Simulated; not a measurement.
## Collinear magnetic orders of free-standing square Cr monolayer, spacing 2.432 A

Wanted: the moments of free-standing square Cr monolayer, spacing 2.432 A and the energy of each order that was tried.

Program: an electronic-structure code. Level of theory: PBE; plane-wave spin-polarised DFT, collinear, PAW, self-consistent single point; PAW set soft_1. Results are calculated unless marked as measured.

### 1. Starting point

The cell holds 1 atom: 1 Cr. Its edges and angles: a = 2.432 Å, b = 2.432 Å, c = 14.000 Å, α = 90.0°, β = 90.0°, γ = 90.0°. model lattice. Vacuum lies along c.

### 2. Order 1, typed as ferro +

A self-consistent run from these starting moments shows which magnetic state they lead to.

All moments start parallel, the simplest order.

Input file input.yaml:

```yaml
crystal:
  lattice:
    - [2.432, 0.0, 0.0]
    - [0.0, 2.432, 0.0]
    - [0.0, 0.0, 14.0]
  atoms:
    - { symbol: Cr, position: [0.0, 0.0, 0.5], spin: 2.5 }
magnetization:
  spin_polarized: true
kpoints:
  mp_grid: { grid: [16, 16, 1] }
hamiltonian:
  xc: pbe
  pseudopotentials: { kind: paw, paw: { folder: soft_1 } }
scf:
  occupations: { method: fermi_dirac, width: 0.1 }
  lower_state_search: "off"
checkpoint:
  write: ground.run
  compress: false
  write_wavefunctions: false
  write_every: 100000
```

Launch:

```console
dft run input.yaml --threads 4 --pin off --max-ram 8192MiB --backend cpu --events-out ev --progress --plain --runs-dir out
```

Numbers of over 12 decimals in the logs are rounded to 6 here.

The log of the run:

```text
Engine: dft, aarch64-unknown-linux-gnu
Pseudopotentials: kind: paw
Pseudopotential: Cr, paw, valence charge 14, recommended cutoff 420 eV (normal), soft_1/Cr.paw
Functional definition: PBE
  parameter kappa = 0.804
  parameter beta = 0.066725
  exchange = pbe_x(kappa = kappa, mu = beta*pi^2/3)
  correlation = pbe_c(beta = beta)
Crystal: 1 atoms, lattice volume = 82.805 Å³
Basis set: ecut = 420 eV, 1567 PW (Γ)
Bands: 13, of which v1, the nominal top of the filled ones, is band 7 counted from 1 (6 counted from 0)
Symmetry: 16 space group operations
Space group: P4/mmm (ITA 123), of the structure as read, at distance tolerance 4.4e-5 Å
Magnetic group: BNS 123.339 (UNI 999), of the structure as read, at distance tolerance 4.4e-5 Å
k-points: 45 of 256
Non-local potential: Cr, projectors of the file, l = 0: 3, l = 1: 2, l = 2: 3, l = 3: 1
PAW form: soft (Blöchl's): semilocal exchange-correlation on the pseudo side does not see the compensation charge
PAW one-centre angular grid: Cr, 590 points (default); XC on 64 Gauss nodes
Initial density: superposition of atomic densities (neutral atoms: chi_scale 0, normalization atom)
Starting moments: Σ|m| = 2.5 μB on 1 of 1 site
Initial wavefunctions: pseudopotential atomic-orbital guess
Functional: x = pbe(κ = 0.804, μ = 0.219515), c = pbe(β = 0.066725)
SCF iter   1: F=—  HF=-3375.443744 eV  |F-HF|=—  |Δ(HF+E_count)|=         —  Δρ=7.60e-2 (↑7.60e-2 ↓2.16e-2)  dr2=3.72e0  dr2_m=1.44e0  M=1.646 μB ∫|m|=1.649 μB  β_m=0.30  ethr=3.10e-3  ⟨swp⟩=5.6  Hψ=6542  notcnv=0
preconditioner: auto → LDOS  [metal: Δε(μ)=0.029 eV  Ē_g=6.082 eV  σ=0.100 eV  W_gap=0.07  n_scr=8 (ndim 8)  ℏωp=10.0 eV  f_vac=0.658  D(μ)=2.90/eV (n_scr^D=10)]
spin=Collinear: LDOS preconditioning applied to the charge; magnetization (m = ρ↑ − ρ↓) channel mixes plain (no charge-response kernel on spin).
SCF iter   2: F=—  HF=-3374.950116 eV  |F-HF|=—  |Δ(HF+E_count)|=   4.94e-1  Δρ=3.29e-2 (↑3.29e-2 ↓1.85e-2)  dr2=5.11e-1  dr2_m=4.24e-1  M=1.892 μB ∫|m|=1.893 μB  β_m=0.30  ethr=3.10e-3  ⟨swp⟩=2.9  Hψ=3070  notcnv=0  defer=15
SCF iter   3: F=—  HF=-3374.919443 eV  |F-HF|=—  |Δ(HF+E_count)|=   3.07e-2  Δρ=1.48e-2 (↑1.45e-2 ↓1.48e-2)  dr2=5.21e-2  dr2_m=1.49e-1  M=1.995 μB ∫|m|=1.996 μB  β_m=0.30  ethr=3.10e-3  ⟨swp⟩=2.4  Hψ=1799  notcnv=0  defer=15
SCF iter   4: F=—  HF=-3374.965664 eV  |F-HF|=—  |Δ(HF+E_count)|=   4.62e-2  Δρ=1.12e-2 (↑1.12e-2 ↓1.08e-2)  dr2=7.01e-3  dr2_m=8.87e-2  M=1.993 μB ∫|m|=1.994 μB  β_m=0.30  ethr=3.72e-4  ⟨swp⟩=2.7  Hψ=2441  notcnv=0  defer=6
SCF iter   5: F=—  HF=-3374.997333 eV  |F-HF|=—  |Δ(HF+E_count)|=   3.17e-2  Δρ=8.89e-3 (↑8.89e-3 ↓8.40e-3)  dr2=1.08e-3  dr2_m=5.64e-2  M=1.981 μB ∫|m|=1.982 μB  β_m=0.30  ethr=5.01e-5  ⟨swp⟩=2.4  Hψ=2120  notcnv=0  defer=6
SCF iter   6: F=—  HF=-3375.014331 eV  |F-HF|=—  |Δ(HF+E_count)|=   1.70e-2  Δρ=6.92e-3 (↑6.92e-3 ↓6.83e-3)  dr2=1.71e-4  dr2_m=3.58e-2  M=1.971 μB ∫|m|=1.973 μB  β_m=0.30  ethr=7.70e-6  ⟨swp⟩=2.4  Hψ=2220  notcnv=0  defer=6
SCF iter   7: F=—  HF=-3375.024796 eV  |F-HF|=—  |Δ(HF+E_count)|=   1.05e-2  Δρ=5.50e-3 (↑5.47e-3 ↓5.50e-3)  dr2=7.05e-5  dr2_m=2.28e-2  M=1.963 μB ∫|m|=1.964 μB  β_m=0.30  ethr=1.22e-6  ⟨swp⟩=2.1  Hψ=2232  notcnv=0  defer=6
Mixer restart at iter 7: flushing history
spin-set hold released at iteration 7 (site moments contracting): the magnetisation degrees of freedom join the quasi-Newton model from the next iteration; the mixer history was flushed
SCF iter   8: F=—  HF=-3375.031581 eV  |F-HF|=—  |Δ(HF+E_count)|=   6.78e-3  Δρ=4.66e-3 (↑4.66e-3 ↓4.43e-3)  dr2=4.23e-5  dr2_m=1.57e-2  M=1.951 μB ∫|m|=1.953 μB  β_m=0.47  ethr=5.04e-7  ⟨swp⟩=2.5  Hψ=1966  notcnv=0  defer=6
SCF iter   9: F=—  HF=-3375.043723 eV  |F-HF|=—  |Δ(HF+E_count)|=   1.21e-2  Δρ=1.80e-3 (↑1.60e-3 ↓1.80e-3)  dr2=5.49e-5  dr2_m=2.18e-3  M=1.896 μB ∫|m|=1.898 μB  β_m=0.78  ethr=3.02e-7  ⟨swp⟩=3.6  Hψ=2841  notcnv=0  defer=6
SCF iter  10: F=—  HF=-3375.045483 eV  |F-HF|=—  |Δ(HF+E_count)|=   1.76e-3  Δρ=1.63e-3 (↑1.63e-3 ↓8.03e-4)  dr2=6.39e-4  dr2_m=1.07e-3  M=1.832 μB ∫|m|=1.833 μB  β_m=0.89  ethr=3.02e-7  ⟨swp⟩=3.0  Hψ=2639  notcnv=0  defer=6
SCF iter  11: F=—  HF=-3375.046207 eV  |F-HF|=—  |Δ(HF+E_count)|=   7.24e-4  Δρ=8.27e-4 (↑8.27e-4 ↓7.43e-4)  dr2=5.82e-5  dr2_m=4.19e-4  M=1.775 μB ∫|m|=1.777 μB  β_m=0.63  ethr=3.02e-7  ⟨swp⟩=2.5  Hψ=2251  notcnv=0  defer=6
SCF iter  12: F=—  HF=-3375.047051 eV  |F-HF|=—  |Δ(HF+E_count)|=   8.44e-4  Δρ=6.06e-4 (↑6.06e-4 ↓3.48e-4)  dr2=5.20e-5  dr2_m=1.58e-4  M=1.684 μB ∫|m|=1.685 μB  β_m=0.97  ethr=3.02e-7  ⟨swp⟩=2.6  Hψ=1925  notcnv=0  defer=6
SCF iter  13: F=—  HF=-3375.047426 eV  |F-HF|=—  |Δ(HF+E_count)|=   3.75e-4  Δρ=1.03e-4 (↑1.03e-4 ↓8.39e-5)  dr2=8.33e-6  dr2_m=2.15e-6  M=1.586 μB ∫|m|=1.587 μB  β_m=0.89  ethr=3.02e-7  ⟨swp⟩=2.5  Hψ=2018  notcnv=0  defer=6
SCF iter  14: F=—  HF=-3375.047429 eV  |F-HF|=—  |Δ(HF+E_count)|=   3.31e-6  Δρ=7.81e-5 (↑7.81e-5 ↓6.76e-5)  dr2=2.52e-6  dr2_m=3.10e-6  M=1.586 μB ∫|m|=1.587 μB  β_m=0.94  ethr=5.95e-8  ⟨swp⟩=2.1  Hψ=1773  notcnv=0  defer=5
SCF iter  15: F=—  HF=-3375.047434 eV  |F-HF|=—  |Δ(HF+E_count)|=   4.94e-6  Δρ=3.07e-5 (↑3.07e-5 ↓2.47e-5)  dr2=3.42e-7  dr2_m=4.32e-7  M=1.579 μB ∫|m|=1.580 μB  β_m=0.97  ethr=1.80e-8  ⟨swp⟩=2.1  Hψ=1800  notcnv=0  defer=5
iter 16 did not close the SCF: its close was put off for a magnetic moment that had not settled (scf_convergence_deferred on its scf_iter line)
SCF iter  16: F=-3375.047435 eV  HF=-3375.047435 eV  |F-HF|=1.24e-8  |Δ(HF+E_count)|=   8.04e-7  Δρ=6.20e-6 (↑6.20e-6 ↓4.17e-6)  dr2=1.76e-8  dr2_m=1.53e-8  M=1.576 μB ∫|m|=1.577 μB  β_m=0.97  ethr=7.14e-10  ⟨swp⟩=1.2  Hψ=3363  notcnv=0
SCF iter  17: F=-3375.047435 eV  HF=-3375.047435 eV  |F-HF|=3.05e-11  |Δ(HF+E_count)|=   2.55e-8  Δρ=1.29e-6 (↑1.29e-6 ↓7.48e-7)  dr2=5.99e-10  dr2_m=6.48e-10  M=1.575 μB ∫|m|=1.576 μB  ethr=1.26e-10  ⟨swp⟩=1.0  Hψ=3437  notcnv=0
SCF 1 converged in 17 iterations: F = -3375.047435 eV  dr2 = 5.99e-10
  greatest PAW one-centre occupation: 1.000 electrons in one spin orbital (limit 2), on the Cr atom at site 0 (counted from 0), in its partial waves of l = 0
SCF converged after 17 iterations
Magnetization: 1.5751 μB (7.7875 up, 6.2125 down)
Absolute magnetization: 1.5764 μB (∫|ρ↑−ρ↓|, with the PAW one-centre terms)
Spin contamination: 0.0041 ħ² per cell (⟨S²⟩ above its minimum at these occupations)
Per-site moments (μB) at R_I (Å): [(1.244621, 1.0032)]
Free energy (F): -3375.047435 eV
Harris-Foulkes:  -3375.047435 eV  (|F-HF|=3.05e-11)
Internal energy: -3374.961014 eV  (E = F + TS)
E sigma→0 (E₀):  -3375.004224 eV
Entropy (-TS):   -0.086421 eV (-86.421 meV/atom)
Fermi energy:    -1.219348 eV
--- Per-component energies (eV) ---
  E_band       = -423.198818
  E_kinetic    = 299.536741
  E_local      = -6891.847691  (includes V_loc(G=0)·N_el)
  E_nonlocal   = 46.564439
  E_hartree    = 3270.269799
  E_xc         = -112.393600
  E_vxc        = -142.710252  (∫ρ·V_xc dr)
  E_paw        = -1221.867241  (= ΣΔE_a)
  E_vpaw       = -275.280677  (= ΣTr[D̂ρ^β])
  E_aug_tail   = 0.000873  (compensation charges beyond the density's cutoff)
  E_ewald      = 1234.775667
  E_smearing   = -0.086421  (= −TS)
  E_closure    = -0.000000  (closes the sum)
  Σ components = -3375.047435   (vs F -3375.047435, Δ=0.00e0)
```

The job ended after 2.5 s (4 threads of Arm Neoverse V2, shared host; peak memory 0.34 GiB).

The column dr2 measures how far the density is from self-consistency, as an energy; F and HF (Harris–Foulkes) agree once it is small.

Site moment by atom:

| atom | site moment (μB) |
| --- | --- |
| Cr1 | 1.24 |

The run ends ferromagnetic, with moments up to 1.24 μB.

### 3. Order 2, typed as antiferro q=(1/2,1/2,0) +−

Wavevectors q are in fractions of the reciprocal vectors of the first cell as typed.

Opposed moments come next; the k mesh has the same density, so that energies compare.

This order needs a doubled cell of 2 atoms.

input.yaml, the sections that differ from step 2:

```yaml
crystal:
  lattice:
    - [4.864, 0.0, 0.0]
    - [2.432, 2.432, 0.0]
    - [0.0, 0.0, 14.0]
  atoms:
    - { symbol: Cr, position: [0.0, 0.0, 0.5], spin: 2.5 }
    - { symbol: Cr, position: [0.5, 0.0, 0.5], spin: -2.5 }
kpoints:
  mp_grid: { grid: [8, 16, 1] }
# magnetization, hamiltonian, scf, checkpoint: as in step 2
```

The log of the run:

```text
[...]
Crystal: 2 atoms, lattice volume = 165.609 Å³
Basis set: ecut = 420 eV, 3227 PW (Γ)
Bands: 21, of which v1, the nominal top of the filled ones, is band 14 counted from 1 (13 counted from 0)
Symmetry: 16 space group operations
[...]
k-points: 25 of 128
[...]
Starting moments: Σ|m| = 5 μB on 2 of 2 sites
Starting magnetic order: antiferromagnet; a translation exchanges its spin sublattices: spin-degenerate at every k-point
[...]
SCF iter   1: F=—  HF=-6751.940676 eV  |F-HF|=—  |Δ(HF+E_count)|=         —  Δρ=3.53e-2 (↑3.53e-2 ↓3.53e-2)  dr2=5.16e0  dr2_m=5.85e-1  M=0.000 μB ∫|m|=4.597 μB  β_m=0.30  ethr=3.10e-3  ⟨swp⟩=6.5  Hψ=2548  notcnv=0
[...]
SCF iter  11: F=-6751.522132 eV  HF=-6751.522132 eV  |F-HF|=7.85e-9  |Δ(HF+E_count)|=   5.27e-7  Δρ=2.70e-6 (↑2.70e-6 ↓2.70e-6)  dr2=1.56e-8  dr2_m=6.50e-9  M=0.000 μB ∫|m|=6.772 μB  ethr=1.75e-10  ⟨swp⟩=3.0  Hψ=1117  notcnv=0
SCF 1 converged in 11 iterations: F = -6751.522132 eV  dr2 = 1.56e-8
[...]
SCF converged after 11 iterations
Magnetization: 0.0000 μB (14.0000 up, 14.0000 down)
Absolute magnetization: 6.7719 μB (∫|ρ↑−ρ↓|, with the PAW one-centre terms)
[...]
Per-site moments (μB) at R_I (Å): [(2.976807, 1.0032), (-2.976807, 1.0032)]
Free energy (F): -6751.522132 eV
[...]
Internal energy: -6751.493540 eV  (E = F + TS)
E sigma→0 (E₀):  -6751.507836 eV
Entropy (-TS):   -0.028593 eV (-14.296 meV/atom)
Fermi energy:    -0.833954 eV
[...]
```

The job ended after 1.2 s (4 threads; peak memory 0.48 GiB).

Site moment by atom:

| atom | site moment (μB) |
| --- | --- |
| Cr1 | 2.98 |
| Cr2 | -2.98 |

The run ends antiferromagnetic, with moments up to 2.98 μB, 714 meV an atom below the first run in free energy.

### 4. Order 3, typed as antiferro q=(0,1/2,0) +−

The density is converged from the given moments; the state reached depends on that start.

The cell is doubled to 2 atoms to hold this order.

This run holds the same structure in another cell (a 4.864 → 2.432 Å, b 3.439 → 4.864 Å, γ 45.0 → 90.0°).

input.yaml, the sections that differ from step 3:

```yaml
crystal:
  lattice:
    - [2.432, 0.0, 0.0]
    - [0.0, 4.864, 0.0]
    - [0.0, 0.0, 14.0]
  atoms:
    - { symbol: Cr, position: [0.0, 0.0, 0.5], spin: 2.5 }
    - { symbol: Cr, position: [0.0, 0.5, 0.5], spin: -2.5 }
kpoints:
  mp_grid: { grid: [16, 8, 1] }
# magnetization, hamiltonian, scf, checkpoint: as in step 3
```

The log of the run:

```text
[...]
Crystal: 2 atoms, lattice volume = 165.609 Å³
Basis set: ecut = 420 eV, 3187 PW (Γ)
Bands: 21, of which v1, the nominal top of the filled ones, is band 14 counted from 1 (13 counted from 0)
Symmetry: 8 space group operations
[...]
k-points: 45 of 128
[...]
Starting moments: Σ|m| = 5 μB on 2 of 2 sites
[...]
SCF converged after 13 iterations
Magnetization: 0.0000 μB (14.0000 up, 14.0000 down)
Absolute magnetization: 6.9147 μB (∫|ρ↑−ρ↓|, with the PAW one-centre terms)
[...]
Per-site moments (μB) at R_I (Å): [(2.837692, 1.0032), (-2.837692, 1.0032)]
Free energy (F): -6750.865897 eV
[...]
Internal energy: -6750.790687 eV  (E = F + TS)
E sigma→0 (E₀):  -6750.828292 eV
Entropy (-TS):   -0.075210 eV (-37.605 meV/atom)
Fermi energy:    -0.981796 eV
[...]
```

Elapsed: 2.7 s, on 4 threads; peak memory 0.53 GiB.

Site moment by atom:

| atom | site moment (μB) |
| --- | --- |
| Cr1 | 2.84 |
| Cr2 | -2.84 |

The run ends antiferromagnetic, with moments up to 2.84 μB, 386 meV an atom below the first run in free energy.

### 5. The states side by side

Lowest of the starts tried; no proof of the ground state. Ranking, by row:

| typed order | final state | order kept | energy over the lowest (meV an atom) | energy (meV a magnetic atom) | largest moment (μB) | net moment (μB a cell) | atoms |
| --- | --- | --- | --- | --- | --- | --- | --- |
| antiferro q=(1/2,1/2,0) +- | antiferromagnetic | yes | 0 | 0 | 2.977 | 0 | 2 |
| antiferro q=(0,1/2,0) +- | antiferromagnetic | yes | 328.1 | 328.1 | 2.838 | 0 | 2 |
| ferro + | ferromagnetic | yes | 713.6 | 713.6 | 1.245 | 1.575 | 1 |

### 6. Check by the couplings

Couplings from a run on the lowest state (constrained moments), the nearest shells, then any above a tenth of the largest J:

| pair | distance (Å) | mean J (meV) | range within the shell (meV) |
| --- | --- | --- | --- |
| Cr–Cr | 2.43 | -89.1 | 0 |
| Cr–Cr | 3.44 | -13.0 | 0 |
| Cr–Cr | 4.86 | 9.26 | 0 |

With E = −Σ J e·e over ordered pairs, summed pair by pair out to 5.44 Å, the orders cost (meV a magnetic atom):

| typed order | self-consistent | from the couplings |
| --- | --- | --- |
| antiferro q=(1/2,1/2,0) +- | 0.0 | 0.0 |
| antiferro q=(0,1/2,0) +- | 328.1 | 251.4 |
| ferro + | 713.6 | 711.3 |

### 7. Summary of results

* lowest state found: antiferromagnetic (typed antiferro q=(1/2,1/2,0) +−)
* largest site moment in that state: 2.98 μB
* net moment a cell in that state: 0 μB
* next state: antiferromagnetic, 328 meV a magnetic atom higher

Of the runs that finished, the antiferromagnetic state from the start «antiferro q=(1/2,1/2,0) +−» lies lowest, with moments up to 2.98 μB, 328 meV a magnetic atom below the next, another antiferromagnetic state. The couplings rank the orders as the self-consistent runs do; the largest miss is 76.7 meV, on an order at 328 meV.

To bear in mind: Only free energies at a smearing of 0.1 eV are compared; with states at the Fermi level the differences shift at zero width. Only 3 distinct collinear end states were compared; further patterns, canted and longer-period orders are not in the ranking. The program's own search for lower states was off in the run that this rests on.

[Logs and program files are shortened in this print: banners, set-up blocks, solver, clock and traceback lines can be left out without a mark of their own.]

[Logs are printed without paths, hosts, clocks, repeated set-up lines and the standing remarks that a program may print on its own settings, such as how far it seeks lower states.]

[Hosts, paths, dates, database ids (printed as entryN), source tags and the programs' standing remarks are cut or masked in the printed files.]

[Where a cell is said to come from a database of computed structures, the database is the Materials Project.]
